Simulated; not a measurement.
## KBr(001) slab, 2 layers: phonon inputs changed

Wanted: the effect of changed and faulty phonon settings on KBr(001) slab, 2 layers.

Calculated with an electronic-structure code; DFT LDA, scalar-relativistic, plane waves, PAW; PAW set soft_1.

**1. Set-up**

The cell holds 4 atoms: 2 Br and 2 K. Cell: a = 4.446 Å, b = 4.446 Å, c = 30.400 Å, α = 90.0°, β = 90.0°, γ = 90.0°. Vacuum lies along c.

**2. Linear response at the zone centre**

The cell comes from relaxations at this level that are not shown. The zone centre comes first: it holds the modes that light can see, as far as symmetry allows. The response to a homogeneous field gives the Born charges and the dielectric tensor.

Input file input.yaml:

```yaml
crystal:
  lattice:
    - [3.1440845984, 3.1440845984, 0.0]
    - [-3.1440845984, 3.1440845984, 0.0]
    - [0.0, 0.0, 30.4000004]
  atoms:
    - { symbol: Br, position: [0.5, 0.5, 0.2150506481] }
    - { symbol: Br, position: [0.0, 0.0, 0.3211335554] }
    - { symbol: K, position: [0.0, 0.0, 0.2169980905] }
    - { symbol: K, position: [0.5, 0.5, 0.319186113] }
  periodic: [true, true, false]
kpoints:
  mp_grid: { grid: [4, 4, 1] }
hamiltonian:
  xc: lda
  pseudopotentials: { kind: paw, paw: { folder: soft_1 }, xc_functional: pbe }
scf:
  occupations: { method: fixed }
output:
  eigenvalues: true
phonons:
  method: dfpt
  dielectric: true
```

Started as:

```
> dft run input.yaml --threads 8 --pin off --max-ram 16384MiB --backend cpu --events-out ev --progress --plain --runs-dir out
```

Numbers of over 12 decimals in the logs are rounded to 6 here.

What it wrote:

```text
Warning: phonons.dielectric: true without phonons.rigid_motions: the static dielectric tensor ε⁰ will be withheld (ε∞, Z* and the rows of modes are given); for a crystal or a slab, whose only rigid motions are the translations, set phonons.rigid_motions: translations
Warning: crystal.symmetry: narrowed to the stabiliser of the run's FFT grids — unitary ops 16 → 8. A phonons.method: dfpt run fills in the rows of the dynamical matrix that it does not solve by its symmetry operations, which is exact only for operations that map its FFT grids onto themselves: filled in by any other, the frequencies could depend on the order in which like atoms are typed, or, by more than the grids' own error, on where the crystal sits among the grids' points. Excluded: 8 operations. The run can therefore solve more perturbations, solve them on more k-points, or both, and cost more. [rest of the remark cut]
Engine: dft, x86_64-unknown-linux-gnu
Pseudopotentials: kind: paw
Pseudopotential: Br, paw, valence charge 7, recommended cutoff 420 eV (normal), soft_1/Br.paw
Pseudopotential: K, paw, valence charge 9, recommended cutoff 420 eV (normal), soft_1/K.paw
Functional definition: SPW92
  exchange = slater_x
  correlation = pw_c
Crystal: 4 atoms, lattice volume = 601.024 Å³
Basis set: ecut = 420 eV, 11813 PW (Γ), exchange–correlation on 60×60×432 points (8 copies of the dense FFT grid, shifted against one another)
Bands: 20, of which v1, the nominal top of the filled ones, is band 16 counted from 1 (15 counted from 0)
Symmetry: 16 space group operations
k-points: 7 of 16 (irreducible under 2 space group operations, time reversal used)
Non-local potential: Br, projectors of the file, l = 0: 2, l = 1: 2, l = 2: 2
Non-local potential: K, projectors of the file, l = 0: 3, l = 1: 2, l = 2: 2
PAW form: soft (Blöchl's): semilocal exchange-correlation on the pseudo side does not see the compensation charge
PAW frozen core: Br, regenerated for the run's functional, and the local potential with it (the file was generated under x = pbe(κ = 0.804, μ = 0.219515), c = pbe(β = 0.066725))
PAW frozen core: K, regenerated for the run's functional, and the local potential with it (the file was generated under x = pbe(κ = 0.804, μ = 0.219515), c = pbe(β = 0.066725))
PAW one-centre angular grid: Br, 110 points (default); XC on 64 Gauss nodes
PAW one-centre angular grid: K, 110 points (default); XC on 64 Gauss nodes
Initial density: superposition of atomic densities (neutral atoms: chi_scale 0, normalization atom)
Initial wavefunctions: pseudopotential atomic-orbital guess
Functional: x = slater, c = lda
SCF iter   1: F=—  HF=-8387.663783 eV  |F-HF|=—  |Δ(HF+E_count)|=         —  Δρ=1.01e-2  dr2=2.03e0  ethr=3.10e-3  ⟨swp⟩=8.3  Hψ=806  notcnv=0  defer=11
preconditioner: auto → Resta (q_TF=auto, 1.673 Å⁻¹)  ε∞=1.3  [insulator: Δε(μ)=5.536 eV  Ē_g=13.686 eV  n_scr=52 (ndim 8)  ℏωp=8.0 eV  f_vac=0.709  ε∞_Penn≈1.3  vacuum switching on, ρ_ref=1.4e-2 e/Å³]
SCF iter   2: F=—  HF=-8386.907895 eV  |F-HF|=—  |Δ(HF+E_count)|=   7.56e-1  Δρ=3.63e-3  dr2=1.21e-1  ethr=3.10e-3  ⟨swp⟩=3.6  Hψ=337  notcnv=0  defer=12
SCF iter   3: F=—  HF=-8386.886518 eV  |F-HF|=—  |Δ(HF+E_count)|=   2.14e-2  Δρ=1.46e-3  dr2=2.24e-2  ethr=3.77e-4  ⟨swp⟩=2.7  Hψ=220  notcnv=0  defer=14
SCF iter   4: F=—  HF=-8386.887800 eV  |F-HF|=—  |Δ(HF+E_count)|=   1.28e-3  Δρ=4.57e-4  dr2=4.03e-3  ethr=7.01e-5  ⟨swp⟩=4.3  Hψ=289  notcnv=0  defer=14
SCF iter   5: F=—  HF=-8386.886828 eV  |F-HF|=—  |Δ(HF+E_count)|=   9.71e-4  Δρ=9.39e-5  dr2=4.01e-5  ethr=1.26e-5  ⟨swp⟩=3.7  Hψ=314  notcnv=0  defer=14
SCF iter   6: F=—  HF=-8386.886855 eV  |F-HF|=—  |Δ(HF+E_count)|=   2.71e-5  Δρ=2.19e-5  dr2=1.89e-6  ethr=1.25e-7  ⟨swp⟩=3.4  Hψ=311  notcnv=0  defer=13
SCF iter   7: F=—  HF=-8386.886889 eV  |F-HF|=—  |Δ(HF+E_count)|=   3.40e-5  Δρ=5.08e-6  dr2=1.21e-7  ethr=5.89e-9  ⟨swp⟩=2.4  Hψ=276  notcnv=0  defer=13
SCF iter   8: F=—  HF=-8386.886889 eV  |F-HF|=—  |Δ(HF+E_count)|=   1.18e-8  Δρ=8.08e-7  dr2=2.38e-9  ethr=3.77e-10  ⟨swp⟩=2.7  Hψ=273  notcnv=0  defer=13
SCF iter   9: F=-8386.886889 eV  HF=-8386.886889 eV  |F-HF|=1.93e-10  |Δ(HF+E_count)|=   4.63e-9  Δρ=1.07e-7  dr2=8.05e-11  ethr=1.00e-12  ⟨swp⟩=19.0  Hψ=1594  notcnv=0
SCF 1 converged in 9 iterations: F = -8386.886889 eV  dr2 = 8.05e-11
  greatest PAW one-centre occupation: 0.985 electrons in one spin orbital (limit 2), on the K atom at site 3 (counted from 0), in its partial waves of l = 0
DFPT response loops at Γ: preconditioner auto → none (the input reference at scf.mixing.eps_inf says where Resta's filter doesn't serve); β = 0.50; Broyden in place of MSR1
── the response to a field inside a basis, on 6×6×1 k-points: an SCF that follows is theirs, and a resumed run solves both again ──
Bands: 17, of which v1, the nominal top of the filled ones, is band 16 counted from 1 (15 counted from 0)
k-points: 6 of 36 (irreducible under 8 space group operations)
Initial density: handed on by an earlier stage of this run
Initial wavefunctions: pseudopotential atomic-orbital guess (no wavefunctions were taken with the density)
Eigensolver: Dense (6 Hₖ)
SCF iter   1: F=—  HF=-8386.884486 eV  |F-HF|=—  |Δ(HF+E_count)|=         —  Δρ=2.99e-5  dr2=2.17e-6  ethr=1.00e-1
preconditioner: auto → Resta (q_TF=auto, 1.673 Å⁻¹)  ε∞=1.4  [insulator: Δε(μ)=4.730 eV  Ē_g=12.625 eV  n_scr=52 (ndim 8)  ℏωp=8.0 eV  f_vac=0.757  ε∞_Penn≈1.4  vacuum switching on, ρ_ref=1.2e-2 e/Å³]
SCF iter   2: F=—  HF=-8386.884487 eV  |F-HF|=—  |Δ(HF+E_count)|=   9.70e-7  Δρ=1.49e-5  dr2=4.09e-7  ethr=6.79e-9
SCF iter   3: F=-8386.884487 eV  HF=-8386.884487 eV  |F-HF|=1.74e-9  |Δ(HF+E_count)|=   4.44e-7  Δρ=2.45e-6  dr2=2.63e-8  ethr=1.28e-9
SCF 1 converged in 3 iterations: F = -8386.884487 eV  dr2 = 2.63e-8
DFPT response loops at Γ: mixed as the last ones told, above
SCF converged after 9 iterations
Free energy (F): -8386.886889 eV
Harris-Foulkes:  -8386.886889 eV  (|F-HF|=1.93e-10)
Internal energy: -8386.886889 eV  (E = F + TS)
E sigma→0 (E₀):  -8386.886889 eV
Fermi energy:    -6.199033 eV
--- Per-component energies (eV) ---
  E_band       = -497.603463
  E_kinetic    = 775.864426
  E_local      = -28239.362345  (includes V_loc(G=0)·N_el)
  E_nonlocal   = 137.493131
  E_hartree    = 13726.179472
  E_xc         = -657.905766
  E_vxc        = -549.581442  (∫ρ·V_xc dr)
  E_paw        = -5938.860711  (= ΣΔE_a)
  E_vpaw       = -74.376931  (= ΣTr[D̂ρ^β])
  E_aug_tail   = -0.000008  (compensation charges beyond the density's cutoff)
  E_ewald      = 11808.776888
  E_core_change = 0.928023  (= ΣΔE_core)
  E_smearing   = -0.000000  (= −TS)
  E_closure    = -0.000000  (closes the sum)
  Σ components = -8386.886889   (vs F -8386.886889, Δ=0.00e0)
--- Band table (eV; the first three rows and the last of 7) ---
  k-point 0: bands = [... 12 lower, -6.3535, -6.3535, -6.1990, -6.1990, -1.7280 (-1.7280°), -0.8549 (-0.8553°), -0.5013, 0.0333]
  k-point 1: bands = [... 12 lower, -6.6452, -6.4808, -6.4378, -6.3792, -0.9292 (-0.9293°), -0.4523 (-0.4525°), 0.3610, 0.5185]
  k-point 2: bands = [... 12 lower, -6.5749, -6.5749, -6.5705, -6.5705, 0.3738, 0.3738, 0.5496, 0.5496]
  k-point 6: bands = [... 12 lower, -6.6596, -6.6596, -6.4921, -6.4921, -0.1456, -0.1456, 1.2362, 1.2362]
  ° read free of the cell's end (the report's vacuum.weakly_bound_levels)
--- Phonons (Γ-DFPT): 8 representative perturbations + reference, on 7 of 16 k-points (Σ response iterations 42) ---
  ASR residual: 2.552e-4 → 0.000e0 eV/Å²; symmetrization residual: 2.310e-5 eV/Å²
  The last average, over the group as it would stand without the narrowing to the FFT grids, took up to 4.930e-6 eV/Å² of the zone centre's force constants
  ASR residual per site (eV/Å²): 8.28e-5 7.30e-5 2.53e-4 2.55e-4
  Γ frequencies (cm⁻¹): 0.00 0.00 0.00 32.38 32.38 67.35 111.33 137.38 141.82 141.82 144.15 144.15
  ε∞ (high-frequency dielectric tensor):
        1.386472     0.000000     0.000000
        0.000000     1.386472     0.000000
        0.000000     0.000000     1.142232
  α∞ (the layer's polarisability for a field applied outside it; Å, Gaussian; ε∞ is over the cell's 30.400 Å):
        0.934936     0.000000     0.000000
        0.000000     0.934936     0.000000
        0.000000     0.000000     0.344082
  ε⁰ (static dielectric tensor): not given — the deck does not say what the cell's rigid motions are, and on a molecule in a box or a wire the rigid rotations would enter the sum over the modes at Γ. For a crystal or a slab, whose only rigid motions are the translations, set phonons.rigid_motions: translations.
  Born effective charges Z* (e; rows j = field, columns β = displacement):
    site 0:
        -1.15027    0.00000    0.00000
        -0.00000   -1.15027   -0.00000
         0.00000   -0.00000   -0.39403
    site 1:
        -1.15027    0.00000   -0.00000
        -0.00000   -1.15027    0.00000
        -0.00000    0.00000   -0.39403
    site 2:
         1.15027   -0.00000    0.00000
         0.00000    1.15027    0.00000
        -0.00000    0.00000    0.39403
    site 3:
         1.15027   -0.00000   -0.00000
         0.00000    1.15027   -0.00000
         0.00000   -0.00000    0.39403
  Z* charge neutrality: 1.075e-3 e pre-enforcement
  solved inside a basis spanned on kpoints, on 6×6×1 k-points, its susceptibility summed on 8×8×1: ε∞ is read to err by 1.8e-3, Z* by 1.1e-2 e (field_mesh: kpoints solves on kpoints); Z* is corrected for what the basis lacks
  optical modes at Γ without the LO–TO term, one row a degenerate level:
      ω (cm⁻¹)  modes    IR ((D/Å)²/amu)
         32.38      2             0.0000
         67.35      1             0.0000
        111.33      1             0.0000
        137.38      1             0.2729
        141.82      2             4.6511
        144.15      2             0.0000
```

Wall time 25 s (8 threads of AMD EPYC 7B13 (Zen 3), shared host); peak memory 1.3 GiB; 2.8 min of CPU time.

A gap read on the k-mesh alone can miss the band edges.

Numbers from this step:

```
gap on the k-mesh                                       : 4.471 eV
sum-rule residual before enforcement                    : 2.55e-4 eV/Å²
miss of the charge sum rule                             : 0.001075 e
estimated error of the dielectric tensor                : 0.001804
estimated error of the Born charges                     : 0.01086 e
point group                                             : 4/mmm
area per atom                                           : 4.943 Å²
highest optical mode at the zone centre (no LO-TO term) : 144.2 cm⁻¹
lowest optical zone-centre mode                         : 32.38 cm⁻¹
largest Born charge (third of the trace)                : -0.8982 e
```

Without the LO-TO term. Patterns of degenerate modes are one choice out of their space. Modes at Γ, with each element's share of the kinetic energy:

| mode | frequency (cm⁻¹) | symmetry | Br % | K % |
| --- | --- | --- | --- | --- |
| 1 | 0.0 | acoustic | 67 | 33 |
| 2 | 0.0 | acoustic | 67 | 33 |
| 3 | 0.0 | acoustic | 67 | 33 |
| 4 | 32.4 | Eg | 69 | 31 |
| 5 | 32.4 | Eg | 69 | 31 |
| 6 | 67.3 | A1g | 91 | 9 |
| 7 | 111.3 | A1g | 9 | 91 |
| 8 | 137.4 | A2u | 33 | 67 |
| 9 | 141.8 | Eu | 33 | 67 |
| 10 | 141.8 | Eu | 33 | 67 |
| 11 | 144.2 | Eg | 31 | 69 |
| 12 | 144.2 | Eg | 31 | 69 |

Displacements in mode 4 (32.4 cm⁻¹), the largest set to 1:
```
Br1  0.16  1.00  0.00
Br2 -0.16 -1.00  0.00
K3   0.15  0.95  0.00
K4  -0.15 -0.95  0.00
```

Displacements in mode 10 (141.8 cm⁻¹), the largest set to 1:
```
Br1 -0.07 -0.49  0.00
Br2 -0.07 -0.49  0.00
K3   0.15  1.00  0.00
K4   0.15  1.00  0.00
```

Before it was imposed, the acoustic sum rule was missed by 2.6e-4 eV/Å² and the charge sum rule by 0.0011 e. Small misses are needed for a sound result but don't prove that mesh and cutoff are converged. The lowest optical mode is real, 32.4 cm⁻¹.

**3. Response at finite wavevector**

Stability and thermal properties need the whole zone. Linear response on a 4×4×1 q mesh gives force constants as far as a supercell of that size would.

input.yaml, as its differences from that of step 2:

```diff
@@ -22,2 +22,7 @@
   method: dfpt
-  dielectric: true
+  dielectric: false
+  qmesh: [4, 4, 1]
+  temperatures: { t_max: 1000, t_step: 50 }
+  qpath:
+    path: [[0.0, 0.0, 0.0], [0.0, 0.5, 0.0], [0.5, 0.5, 0.0], [0.0, 0.0, 0.0]]
+    npoints: 10
```

What it wrote:

```text
[...]
Crystal: 4 atoms, lattice volume = 601.024 Å³
Basis set: ecut = 420 eV, 11813 PW (Γ), exchange–correlation on 60×60×432 points (8 copies of the dense FFT grid, shifted against one another)
Bands: 20, of which v1, the nominal top of the filled ones, is band 16 counted from 1 (15 counted from 0)
Symmetry: 16 space group operations
k-points: 6 of 16 (irreducible under 8 space group operations)
[...]
SCF iter   1: F=—  HF=-8387.663805 eV  |F-HF|=—  |Δ(HF+E_count)|=         —  Δρ=1.01e-2  dr2=2.03e0  ethr=3.10e-3  ⟨swp⟩=8.5  Hψ=695  notcnv=0  defer=8
[...]
SCF iter  10: F=-8386.886889 eV  HF=-8386.886889 eV  |F-HF|=2.73e-11  |Δ(HF+E_count)|=  1.82e-10  Δρ=2.28e-8  dr2=2.65e-12  ethr=1.00e-12  ⟨swp⟩=19.7  Hψ=1161  notcnv=0
SCF 1 converged in 10 iterations: F = -8386.886889 eV  dr2 = 2.65e-12
[...]
NSCF: frozen V_eff on 6 k-points
[...]
DFPT response loops at q = (0, 0, 0) (fractional): preconditioner auto → none (the input reference at scf.mixing.eps_inf says where Resta's filter doesn't serve); β = 0.50; Broyden in place of MSR1
[...]
SCF converged after 10 iterations
Free energy (F): -8386.886889 eV
[...]
Internal energy: -8386.886889 eV  (E = F + TS)
E sigma→0 (E₀):  -8386.886889 eV
Fermi energy:    -6.199043 eV
[...]
--- Band table (eV; the first three rows and the last of 6) ---
  k-point 0: bands = [... 12 lower, -6.3535, -6.3535, -6.1990, -6.1990, -1.7280 (-1.7280°), -0.8550 (-0.8553°), -0.5013, 0.0332]
  k-point 1: bands = [... 12 lower, -6.6452, -6.4808, -6.4378, -6.3792, -0.9293 (-0.9293°), -0.4523 (-0.4526°), 0.3610, 0.5184]
  k-point 2: bands = [... 12 lower, -6.5749, -6.5749, -6.5705, -6.5705, 0.3738, 0.3738, 0.5496, 0.5496]
  k-point 5: bands = [... 12 lower, -6.6597, -6.6597, -6.4921, -6.4921, -0.1456, -0.1456, 1.2362, 1.2362]
  ° read free of the cell's end (the report's vacuum.weakly_bound_levels)
--- Phonons (Γ-DFPT): 8 representative perturbations + reference (Σ response iterations 38) ---
  ASR residual: 3.754e-5 → 0.000e0 eV/Å²; symmetrization residual: 6.263e-6 eV/Å²
[...]
ASR residual per site (eV/Å²): 3.75e-5 1.94e-5 2.88e-5 1.98e-5
[...]
--- Phonons (arbitrary-q DFPT): 6 irreducible q on the 4×4×1 mesh ---
  q = [0.0000, 0.0000, 0.0000] (star 1, of the zone-centre solve; hermiticity 6.17e-6, symmetrization 2.90e-13, taken by the last average 3.86e-6): 0.00 0.00 0.00 32.38 32.38 67.35 111.33 137.38 141.82 141.82 144.15 144.15
  q = [0.0000, 0.2500, 0.0000] (star 4, 8 solved perturbations in 112 linear systems a pass and spin channel, the states on 16 of 16 k-point pairs; hermiticity 1.28e-5, symmetrization 1.59e-9, taken by the last average 3.66e-6): 17.21 52.12 57.14 59.20 63.65 73.58 108.09 110.66 133.21 134.77 154.62 168.31
[...]
q = [0.2500, 0.2500, 0.0000] (star 4, 12 solved perturbations on 10 of 16 k-point pairs; hermiticity 7.19e-6, symmetrization 2.64e-9, taken by the last average 3.32e-6): 21.73 35.43 50.40 53.71 91.27 94.98 105.68 106.23 137.97 144.87 146.21 147.81
[...]
sum rule: each row above includes the acoustic sum rule's correction from the zone centre's row sums; it moved no ω² by more than (0.45 cm⁻¹)²
  mesh force constants: q→R imaginary residual 9.61e-19; ASR residual 3.754e-5 → 0.000e0 eV/Å²; symmetrization residual 6.661e-16 eV/Å²
  interpolated dispersion: 31 rows × 12 modes
  density of states and harmonic sums: on the 16×16×1 q-mesh, interpolated from the force constants of a 4×4×1 supercell (no non-analytic term)
  largest difference from the sums on the solved wave vectors: F 5.79e-2 eV, S 7.17e-5 and C_V 1.38e-5 eV/K
  zero-point energy: 0.070467 eV/cell   skipped modes (ω ≤ 0): 4, of them read as no rigid motion or as one in doubt: 1 (1.562e-2 modes/cell left out, lowest -1.34 cm⁻¹)   left out of the sums: 2.28e-3 of the cell's modes: C_V's classical limit lies that fraction below 3 k_B per atom; for a crystal, a wire or a layer, F and S can be off by more, and a phonons.interpolated_qmesh denser along its periods is the remedy for the sampling
```

Wall time 1.7 min (8 threads); peak memory 1.7 GiB; 12 min of CPU time.

This step gave:

| Quantity | Value |
| --- | --- |
| sum-rule residual before enforcement | 3.75e-5 eV/Å² |
| lowest frequency on the path | -1.639 cm⁻¹ |
| highest frequency on the path or at a solved wavevector | 170 cm⁻¹ |
| mean frequency | 94.8 cm⁻¹ |
| lowest mode on the q mesh (acoustic modes at Γ apart) | 17.21 cm⁻¹ |
| zero-point energy per atom | 17.62 meV |
| heat capacity at 300 K | 24.38 J/(mol atoms K) |
| vibrational entropy at 300 K | 48.38 J/(mol atoms K) |

Frequencies (cm⁻¹) solved at each irreducible wavevector; negative means imaginary. Frequencies by wavevector, by row:

| q in reciprocal lattice units | star | mode 1 | mode 2 | mode 3 | mode 4 | mode 10 | mode 11 | mode 12 |
| --- | --- | --- | --- | --- | --- | --- | --- | --- |
| 0 0 0 | 1 | 0 | 0 | 0 | 32.4 | 141.8 | 144.2 | 144.2 |
| 0 0.25 0 | 4 | 17.2 | 52.1 | 57.1 | 59.2 | 134.8 | 154.6 | 168.3 |
| 0 -0.5 0 | 2 | 38.9 | 38.9 | 85.2 | 85.2 | 117.9 | 155.1 | 155.1 |
| 0.25 0.25 0 | 4 | 21.7 | 35.4 | 50.4 | 53.7 | 144.9 | 146.2 | 147.8 |
| 0.25 -0.5 0 | 4 | 34.7 | 34.7 | 68.4 | 68.4 | 138.1 | 149.7 | 149.7 |
| -0.5 -0.5 0 | 1 | 30.8 | 30.8 | 48.1 | 48.1 | 147.7 | 151.3 | 151.3 |

Symmetry leaves 6 wavevectors to solve. The lowest mode among them, the acoustic zeros apart, lies at q = (0, 0.25, 0) and is real, 17.2 cm⁻¹.

**4. Test: Anderson mixing at beta 1.5**

The change under test: Anderson mixing at beta 1.5. Strong mixing can keep the SCF from settling. Against the base run the input also has no q mesh and a cap on SCF iterations.

This step: DFT LDA, scalar-relativistic, plane waves, PAW.

input.yaml, the sections that differ from step 3:

```yaml
scf:
  occupations: { method: fixed }
  max_iter: 60
  mixing: { algorithm: anderson, beta: 1.5, ndim: 1, preconditioner: none }
phonons:
  method: dfpt
# crystal, kpoints, hamiltonian, output: as in step 3
```

What it wrote:

```text
Error: invalid value for `scf.mixing.beta`: must be finite and in (0, 1]; got 1.5
```

Run time: 0.03 s. Hardware: 8 threads; peak memory 0.044 GiB.

The input was rejected at the start.

The program's message: “Error: invalid value for `scf.mixing.beta`: must be finite and in (0, 1]; got 1.5”

The fault put into the input: mixing far too strong.

**5. Summary of results**

```json
{"highest optical mode at the zone centre (no LO-TO term), base": "144 cm⁻¹", "lowest optical zone-centre mode, base": "32.4 cm⁻¹"}
```

With Anderson mixing at beta 1.5 the run was refused at the start: mixing far too strong. In a sheet or slab the interpolated bending branch near Γ is rough, since the rotational sum rule isn't imposed. The interpolation holds no dipole term, so the longitudinal optical branches lack the steep rise from Γ that a polar sheet shows. Dielectric tensors refer to the cell with its vacuum. The PAW files were made for PBE and serve the other functionals too. The starting cell was built on a prototype and not taken from a measurement. These are harmonic frequencies at zero temperature: anharmonic shifts, linewidths and thermal expansion are left out.

[Logs are printed without paths, hosts, clocks, repeated set-up lines and the standing remarks that a program may print on its own settings, such as how far it seeks lower states.]

[Hosts, paths, dates, database ids (printed as entryN), source tags and the programs' standing remarks are cut or masked in the printed files.]
